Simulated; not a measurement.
# A ladder of settings on glassy nearly rigid 77ZrO2-23SiO2 (mol %) at 1800 K (90 atoms), part 2 of 3

One fixed geometry of glassy nearly rigid 77ZrO2-23SiO2 (mol %) at 1800 K (90 atoms) is solved on a ladder of settings. A setting counts as converged where the r.m.s. difference of forces stays under 1 % of the r.m.s. force.

Kohn-Sham DFT, PBE, PAW (set soft_2), plane waves.

The cell: 23 Zr, 7 Si and 60 O. The network of bonds at the start is that of the classical potential that made the cell. Only the Γ point is sampled in the main run, in a cell whose shortest periodic width is 11 Å.

So far. Step 3 (Cutoff 500 eV): Forces differ from the reference by 1.5 meV/Å r.m.s., 0.082 % of their size, well within a tolerance of 1 %; the energy by -4.0 meV/atom. Step 4 (Functional PBEsol): Forces differ from the reference by 66 meV/Å r.m.s., 3.5 % of their size; the pressure by -4.6 GPa and the gap by -0.029 eV.

## (5) Functional r2SCAN (500 eV)

The meta-GGA r2SCAN uses the kinetic energy density as well as the density and its gradient. Besides, the cutoff goes from 420 to 500 eV.

This step: Kohn-Sham DFT, r2SCAN, PAW (set soft_2), plane waves.

Contents of input.yaml:

```yaml
crystal:
  lattice:
    - [10.716, 0.0, 0.0]
    - [0.0, 10.716, 0.0]
    - [0.0, 0.0, 10.716]
  atoms:
    [... the 90 atom lines of step 2 ...]
kpoints:
  mp_grid: { grid: [1, 1, 1] }
hamiltonian:
  xc: r2scan
scf:
  occupations: { method: gaussian, width: 0.05 }
output:
  forces: true
  stress: true
  populations: true
  dos:
    method: { smearing: { sigma: 0.1 } }
    de: 0.1
    projected: { site_lists: { O: [O], Si: [Si], Zr: [Zr] } }
  eigenvalues: true
```

Run with:

```console
$ dft run input.yaml --threads 4 --pin off --max-ram 8192MiB --backend cpu --events-out ev --progress --plain --runs-dir out
```

Numbers of over 12 decimals in the logs are rounded to 6 here.

The program printed:

```text
[...]
Crystal: 90 atoms, lattice volume = 1230.547 Å³
Basis set: ecut = 500 eV, 31343 PW (Γ), exchange–correlation on 320×320×320 points (64 copies of the dense FFT grid, shifted against one another)
Bands: 422, of which v1, the nominal top of the filled ones, is band 332 counted from 1 (331 counted from 0)
Symmetry: 1 space group operations
[...]
k-points: 1
[...]
SCF iter   1: F=—  HF=-135202.894030 eV  |F-HF|=—  |Δ(HF+E_count)|=         —  Δρ=1.45e-2  dr2=3.59e0  dr2_τ=5.92e0  ethr=1.77e-3  ⟨swp⟩=6.0  Hψ=1548  notcnv=0  defer=33
[...]
SCF iter  10: F=—  HF=-135204.070911 eV  |F-HF|=—  |Δ(HF+E_count)|=   4.72e-7  Δρ=4.04e-6  dr2=2.40e-7  dr2_τ=1.92e-8  ethr=2.55e-10  ⟨swp⟩=2.0  Hψ=578  notcnv=0  defer=81
SCF iter  11: F=-135204.070911 eV  HF=-135204.070911 eV  |F-HF|=2.63e-8  |Δ(HF+E_count)|=   1.91e-7  Δρ=2.78e-6  dr2=9.77e-8  dr2_τ=1.01e-8  ethr=1.51e-11  ⟨swp⟩=12.0  Hψ=2002  notcnv=0
SCF 1 converged in 11 iterations: F = -135204.070911 eV  dr2 = 9.77e-8
[...]
SCF converged after 11 iterations
Free energy (F): -135204.070911 eV
[...]
Internal energy: -135204.070911 eV  (E = F + TS)
E sigma→0 (E₀):  -135204.070911 eV
Fermi energy:    8.711738 eV
[...]
Σ components = -135204.070911   (vs F -135204.070911, Δ=0.00e0)
--- Forces (eV/Å), atoms counted from 1 ---
  atom   1  Zr    -0.48960161     2.21876835    -2.34596299
  atom   2  Zr    -0.04876795     1.37203923     2.14861807
  atom   3  Zr     0.30574736    -2.05019266     0.75886611
  atom   4  Zr     3.02326760     0.74808755    -0.83714367
[...]
atom  90  O     -1.64439622     0.02453523     1.28106601
  max |Σ_I F_I| component: 9.37e-5 eV/Å
--- Stress (GPa, compression-positive) ---
       -5.591034       2.209060       3.575437
        2.209061      -5.269521      -0.662739
        3.575439      -0.662740      -5.681496
  P = ⅓ Tr σ = -5.5140 GPa (-55.140 kbar)
--- Band table (eV) ---
[...]
--- Löwdin populations: 90 sites ---
  site symbol       q [e]
     0     Zr     10.4833
     1     Zr     10.3185
     2     Zr     10.3525
[...]
89      O      6.6774
  spilling = 0.006237 (of n_electrons = 664.000000)
```

Elapsed: 17 s, on 4 threads of AMD EPYC 9R45, shared host; peak memory 3.5 GiB; 66 s of CPU time.

Forces differ from the reference by 126 meV/Å r.m.s., 6.7 % of their size; the pressure by -3.7 GPa and the gap by +0.41 eV. It took 17 s and 11 cycles; the reference's time can't be set against it, since the two runs asked for unlike analyses.

## (6) Functional revPBE

This functional strengthens the gradient correction of exchange, which tends to weaken binding against PBE.

This step: Kohn-Sham DFT, revPBE, PAW (set soft_2), plane waves.

input.yaml, as its differences from that of step 5:

```diff
@@ -10,3 +10,3 @@
 hamiltonian:
-  xc: r2scan
+  xc: revpbe
 scf:
@@ -18,3 +18,3 @@
   dos:
-    method: { smearing: { sigma: 0.1 } }
+    method: { smearing: { sigma: 0.08 } }
     de: 0.1
```

The program printed:

```text
[...]
Crystal: 90 atoms, lattice volume = 1230.547 Å³
Basis set: ecut = 420 eV, 23871 PW (Γ), exchange–correlation on 144×144×144 points (8 copies of the dense FFT grid, shifted against one another)
Bands: 422, of which v1, the nominal top of the filled ones, is band 332 counted from 1 (331 counted from 0)
Symmetry: 1 space group operations
[...]
k-points: 1
[...]
SCF iter   1: F=—  HF=-135042.084398 eV  |F-HF|=—  |Δ(HF+E_count)|=         —  Δρ=5.55e-3  dr2=4.02e-1  ethr=1.77e-3  ⟨swp⟩=6.0  Hψ=1615  notcnv=0  defer=32
[...]
SCF iter  10: F=—  HF=-135042.049224 eV  |F-HF|=—  |Δ(HF+E_count)|=   1.78e-6  Δρ=4.41e-6  dr2=2.81e-7  ethr=4.35e-10  ⟨swp⟩=2.0  Hψ=575  notcnv=0  defer=84
SCF iter  11: F=-135042.049224 eV  HF=-135042.049224 eV  |F-HF|=1.61e-8  |Δ(HF+E_count)|=   4.65e-7  Δρ=2.82e-6  dr2=9.46e-8  ethr=1.51e-11  ⟨swp⟩=12.0  Hψ=1975  notcnv=0
SCF 1 converged in 11 iterations: F = -135042.049224 eV  dr2 = 9.46e-8
[...]
SCF converged after 11 iterations
Free energy (F): -135042.049224 eV
[...]
Internal energy: -135042.049224 eV  (E = F + TS)
E sigma→0 (E₀):  -135042.049224 eV
Fermi energy:    8.958715 eV
[...]
Σ components = -135042.049224   (vs F -135042.049224, Δ=0.00e0)
--- Forces (eV/Å), atoms counted from 1 ---
  atom   1  Zr    -0.40705810     2.14602240    -2.17128683
  atom   2  Zr    -0.00423916     1.29946162     2.04437611
  atom   3  Zr     0.23010640    -1.96423938     0.74962045
  atom   4  Zr     2.86793237     0.78928229    -0.79814911
[...]
atom  90  O     -1.52726319     0.14095250     1.19559887
  max |Σ_I F_I| component: 7.99e-5 eV/Å
--- Stress (GPa, compression-positive) ---
        0.610464       2.106590       3.384141
        2.106590       0.931217      -0.607296
        3.384140      -0.607296       0.692627
  P = ⅓ Tr σ = 0.7448 GPa (7.448 kbar)
--- Band table (eV) ---
[...]
--- Löwdin populations: 90 sites ---
  site symbol       q [e]
     0     Zr     10.5648
     1     Zr     10.4042
     2     Zr     10.4381
[...]
89      O      6.6366
  spilling = 0.006076 (of n_electrons = 664.000000)
```

It took 7 s on 4 threads; peak memory 1.8 GiB; 26 s of CPU time.

Forces differ from the reference by 34 meV/Å r.m.s., 1.8 % of their size; the pressure by +2.6 GPa and the gap by +0.022 eV.

## (7) K-mesh 2×2×2

A denser mesh tests the sampling of the Brillouin zone.

This step: Kohn-Sham DFT, PBE, PAW (set soft_2), plane waves.

input.yaml, the sections that differ from step 6:

```yaml
kpoints:
  mp_grid: { grid: [2, 2, 2] }
hamiltonian:
  xc: pbe
output:
  forces: true
  stress: true
  populations: true
  dos:
    method: { smearing: { sigma: 0.1 } }
    de: 0.1
    projected: { site_lists: { O: [O], Si: [Si], Zr: [Zr] } }
  eigenvalues: true
# crystal, scf: as in step 6
```

The program printed:

```text
[...]
Crystal: 90 atoms, lattice volume = 1230.547 Å³
Basis set: ecut = 420 eV, 23871 PW (Γ), exchange–correlation on 144×144×144 points (8 copies of the dense FFT grid, shifted against one another)
Bands: 422, of which v1, the nominal top of the filled ones, is band 332 counted from 1 (331 counted from 0)
Symmetry: 1 space group operations
[...]
k-points: 8
[...]
SCF iter   1: F=—  HF=-134839.499640 eV  |F-HF|=—  |Δ(HF+E_count)|=         —  Δρ=4.36e-3  dr2=2.45e-1  ethr=1.77e-3  ⟨swp⟩=6.0  Hψ=12789  notcnv=0  defer=267
[...]
SCF iter  10: F=—  HF=-134839.472547 eV  |F-HF|=—  |Δ(HF+E_count)|=   3.35e-7  Δρ=3.74e-6  dr2=2.27e-7  ethr=2.00e-10  ⟨swp⟩=2.0  Hψ=4605  notcnv=0  defer=667
SCF iter  11: F=-134839.472547 eV  HF=-134839.472547 eV  |F-HF|=1.48e-8  |Δ(HF+E_count)|=   1.45e-7  Δρ=1.74e-6  dr2=4.94e-8  ethr=1.51e-11  ⟨swp⟩=12.4  Hψ=14744  notcnv=0
SCF 1 converged in 11 iterations: F = -134839.472547 eV  dr2 = 4.94e-8
[...]
SCF converged after 11 iterations
Free energy (F): -134839.472547 eV
[...]
Internal energy: -134839.472547 eV  (E = F + TS)
E sigma→0 (E₀):  -134839.472547 eV
Fermi energy:    8.856052 eV
[...]
Σ components = -134839.472547   (vs F -134839.472547, Δ=0.00e0)
--- Forces (eV/Å), atoms counted from 1 ---
  atom   1  Zr    -0.38233977     2.14743911    -2.16600391
  atom   2  Zr    -0.00675064     1.27585895     2.03047989
  atom   3  Zr     0.24088863    -1.94283606     0.75172954
  atom   4  Zr     2.86314638     0.75588369    -0.80752059
[...]
atom  90  O     -1.55602677     0.11357831     1.22346774
  max |Σ_I F_I| component: 5.83e-5 eV/Å
--- Stress (GPa, compression-positive) ---
       -1.952166       2.081413       3.375101
        2.081414      -1.623101      -0.600232
        3.375100      -0.600232      -1.855842
  P = ⅓ Tr σ = -1.8104 GPa (-18.104 kbar)
--- Band table (eV; the first three rows and the last of 8) ---
[...]
--- Löwdin populations: 90 sites ---
  site symbol       q [e]
     0     Zr     10.5760
     1     Zr     10.4177
     2     Zr     10.4521
[...]
89      O      6.6310
  spilling = 0.006093 (of n_electrons = 664.000000)
```

Run time: 62 s. Hardware: 4 threads; peak memory 6.1 GiB.

The program notes that it cut back its work space to fit the memory limit.

Forces differ from the reference by 13 meV/Å r.m.s., 0.69 % of their size, within a tolerance of 1 %; the energy by -1.6 meV/atom and the gap by -0.10 eV. It took 62 s and 11 cycles; the reference's time can't be set against it, since the two runs asked for unlike analyses.

## (8) Accuracy low

The program's preset is set to low. The cutoff stays at 420 eV, so this doesn't test the plane-wave basis.

input.yaml, the sections that differ from step 7:

```yaml
kpoints:
  mp_grid: { grid: [1, 1, 1] }
output:
  forces: true
  stress: true
  populations: true
  dos:
    method: { smearing: { sigma: 0.15 } }
    de: 0.1
    projected: { site_lists: { O: [O], Si: [Si], Zr: [Zr] } }
  eigenvalues: true
accuracy: low
# crystal, hamiltonian, scf: as in step 7
```

The program printed:

```text
[...]
Crystal: 90 atoms, lattice volume = 1230.547 Å³
Basis set: ecut = 420 eV, 23871 PW (Γ), exchange–correlation on 144×144×144 points (8 copies of the dense FFT grid, shifted against one another)
Bands: 422, of which v1, the nominal top of the filled ones, is band 332 counted from 1 (331 counted from 0)
Symmetry: 1 space group operations
[...]
k-points: 1
[...]
SCF iter   1: F=—  HF=-134839.357744 eV  |F-HF|=—  |Δ(HF+E_count)|=         —  Δρ=4.38e-3  dr2=2.48e-1  ethr=1.77e-3  ⟨swp⟩=6.0  Hψ=1642  notcnv=0  defer=34
[...]
SCF iter  11: F=-134839.331861 eV  HF=-134839.331861 eV  |F-HF|=1.49e-8  |Δ(HF+E_count)|=   1.21e-7  Δρ=1.36e-6  dr2=2.80e-8  ethr=1.51e-11  ⟨swp⟩=12.0  Hψ=1764  notcnv=0
SCF 1 converged in 11 iterations: F = -134839.331861 eV  dr2 = 2.80e-8
[...]
SCF converged after 11 iterations
Free energy (F): -134839.331861 eV
[...]
Internal energy: -134839.331861 eV  (E = F + TS)
E sigma→0 (E₀):  -134839.331861 eV
Fermi energy:    8.819838 eV
[...]
--- Forces (eV/Å), atoms counted from 1 ---
  atom   1  Zr    -0.39765660     2.13996198    -2.18922247
  atom   2  Zr    -0.00126290     1.28023048     2.02722124
  atom   3  Zr     0.26219575    -1.95730073     0.75680371
  atom   4  Zr     2.85880975     0.77372700    -0.79848146
  atom   5  Zr    -0.11978676     0.35534780    -1.15711284
  atom   6  Zr    -0.02117605    -0.49677898    -1.44577134
  atom   7  Zr     0.99160343     2.61548258     0.17459254
  atom   8  Zr     3.48011082    -2.15963431    -1.77990575
  atom   9  Zr    -1.35290232    -1.09158656    -1.80934923
  atom  10  Zr     1.79378340     0.43971445     2.41025220
  atom  11  Zr     0.25440434    -1.95543934    -1.39512254
  atom  12  Zr    -1.27350861     1.44072553     2.51735592
  atom  13  Zr    -0.58958756    -0.28684435     0.79159960
  atom  14  Zr     0.27617595    -1.65344880    -2.92961762
[...]
atom  89  O     -0.54337522    -1.51617638    -0.13240643
  atom  90  O     -1.54820373     0.09987713     1.22152910
  max |Σ_I F_I| component: 5.24e-5 eV/Å
--- Stress (GPa, compression-positive) ---
       -1.942482       2.085418       3.383628
        2.085418      -1.618431      -0.599546
        3.383627      -0.599546      -1.876166
  P = ⅓ Tr σ = -1.8124 GPa (-18.124 kbar)
--- Band table (eV) ---
[...]
--- Löwdin populations: 90 sites ---
  site symbol       q [e]
     0     Zr     10.5775
     1     Zr     10.4182
     2     Zr     10.4516
[...]
89      O      6.6316
  spilling = 0.006088 (of n_electrons = 664.000000)
```

Elapsed: 6.8 s, on 4 threads; peak memory 1.8 GiB.

Forces differ from the reference by 0.001 meV/Å r.m.s., 0 % of their size. The change had no effect here: energy, forces and cycles are those of the reference.

## (9) A changed input

The input is spoilt on purpose; the run shows how that looks.

This step: Kohn-Sham DFT, PBE+U, PAW (set soft_2), plane waves.

input.yaml, the sections that differ from step 8:

```yaml
hamiltonian:
  xc: pbe
  hubbard: { sites: [{ species: Zr, l: d, u_eff: -5.0 }] }
scf:
  occupations: { method: gaussian, width: 0.05 }
  max_iter: 80
output:
  forces: true
# crystal, kpoints: as in step 8
# accuracy: removed
```

The program printed:

```text
Zr: projections on atomic orbitals take those of the free atom [Ar 3d10] 4s2 4p6 4d2 5s2, of charge +0.00 (hamiltonian.pseudopotentials.projection_atoms); the dataset's partial waves leave at most 4.4e-6 of an orbital's norm unspanned inside its sphere
Si: projections on atomic orbitals take those of the free atom [Ne] 3s2 3p2, of charge +0.00 (hamiltonian.pseudopotentials.projection_atoms); the dataset's partial waves leave at most 6.1e-8 of an orbital's norm unspanned inside its sphere
O: projections on atomic orbitals take those of the free atom [He] 2s2 2p4, of charge +0.00 (hamiltonian.pseudopotentials.projection_atoms); the dataset's partial waves leave at most 1.9e-8 of an orbital's norm unspanned inside its sphere
[...]
Crystal: 90 atoms, lattice volume = 1230.547 Å³
Basis set: ecut = 420 eV, 23871 PW (Γ), exchange–correlation on 144×144×144 points (8 copies of the dense FFT grid, shifted against one another)
Bands: 422, of which v1, the nominal top of the filled ones, is band 332 counted from 1 (331 counted from 0)
Symmetry: 1 space group operations
[...]
k-points: 1
[...]
SCF iter   1: F=—  HF=-134964.488744 eV  |F-HF|=—  |Δ(HF+E_count)|=         —  Δρ=6.56e-2  dr2=9.41e1  ethr=3.10e-3  ⟨swp⟩=5.0  Hψ=1558  notcnv=0  defer=33
[...]
SCF iter  17: F=-134939.715965 eV  HF=-134939.715965 eV  |F-HF|=9.28e-9  |Δ(HF+E_count)|=   9.94e-8  Δρ=2.01e-6  dr2=6.26e-8  ethr=1.51e-11  ⟨swp⟩=4.0  Hψ=1106  notcnv=0
SCF 1 converged in 17 iterations: F = -134939.715965 eV  dr2 = 6.26e-8
[...]
SCF converged after 17 iterations
Free energy (F): -134939.715965 eV
[...]
Internal energy: -134939.715965 eV  (E = F + TS)
E sigma→0 (E₀):  -134939.715965 eV
Fermi energy:    8.149884 eV
[...]
--- Forces (eV/Å), atoms counted from 1 ---
  atom   1  Zr    -0.30540866     2.04802701    -2.07738042
  atom   2  Zr     0.06777235     1.32685386     1.83306820
  atom   3  Zr     0.17393120    -1.87903060     0.71628876
  atom   4  Zr     2.70455579     0.71225357    -0.74080502
  atom   5  Zr    -0.45336394     0.43365972    -1.24598802
  atom   6  Zr    -0.09310926    -0.21966093    -1.42285497
  atom   7  Zr     1.12209567     2.40354306     0.03767002
  atom   8  Zr     3.49470262    -1.94282222    -1.78606088
  atom   9  Zr    -1.38552579    -0.64847760    -1.55213834
  atom  10  Zr     1.53646408     0.18720193     2.18533706
  atom  11  Zr    -0.13991155    -1.77080051    -1.24114297
  atom  12  Zr    -1.27784852     1.63146164     2.54017742
  atom  13  Zr    -0.71516232    -0.33572222     0.66454570
  atom  14  Zr     0.11060094    -1.53856442    -2.65720606
[...]
atom  89  O     -0.65048942    -1.44637073    -0.12084888
  atom  90  O     -1.42891300    -0.03044953     1.31681330
  max |Σ_I F_I| component: 1.61e-4 eV/Å
Occupation matrices written to <dir>
```

The job ended after 7.7 s (4 threads; peak memory 1.9 GiB; 28 s of CPU time).

The run converged on the changed input; its numbers don't describe the system as set up.

The fault in the input: a negative U (hamiltonian.hubbard = {"sites": [{"species": "Zr", "l": "d", "u_eff": -5.0}]}). The fix is to take out hamiltonian.hubbard.

Against the plane-wave single point:

| Item | Value |
| --- | --- |
| r.m.s. difference of force components | 147.3 meV/Å |
| longest difference of force vectors | 513.4 meV/Å |
| force difference over r.m.s. force | 7.788 % |

## (10) Cost against change

Each row is set against the plane-wave reference (Kohn-Sham DFT, PBE, PAW (set soft_2), plane waves; r.m.s. force component 1.89 eV/Å). Energies are set beside the reference only for runs with its functional, potentials and electron count. The program adds a Pulay correction for the finite basis to its stress, so pressure follows the cutoff otherwise than in a code without one. Times are for 4 threads of AMD EPYC 9R45, shared host. The reference's time includes grids, which some other runs skip.

```csv
run,"Δ force, r.m.s. (meV/Å)",share of r.m.s. force (%),Δ energy (meV/atom),Δ pressure (GPa),Δ gap (eV),cycles,time,host memory (GiB)
reference,-,-,-,-,-,11,8.1 s,1.8
cutoff 500 eV,1.55,0.0818,-3.96,0.0068,4.0e-4,11,9.6 s,2.2
functional PBEsol,66.3,3.51,-,-4.58,-0.0288,12,8.1 s,1.8
functional r2SCAN (500 eV),126,6.68,-,-3.70,0.411,11,17 s,3.5
functional revPBE,34.1,1.80,-,2.56,0.0219,11,7 s,1.8
k-mesh 2×2×2,13.1,0.693,-1.56,0.002,-0.102,11,62 s,6.1
accuracy low,0.001,0,0,0,0,11,6.8 s,1.8
```

(Part 2 of 3 ends here.)

[Logs are printed without paths, hosts, clocks, repeated set-up lines and the standing remarks that a program may print on its own settings, such as how far it seeks lower states.]

[Hosts, paths, dates, database ids (printed as entryN), source tags and the programs' standing remarks are cut or masked in the printed files.]
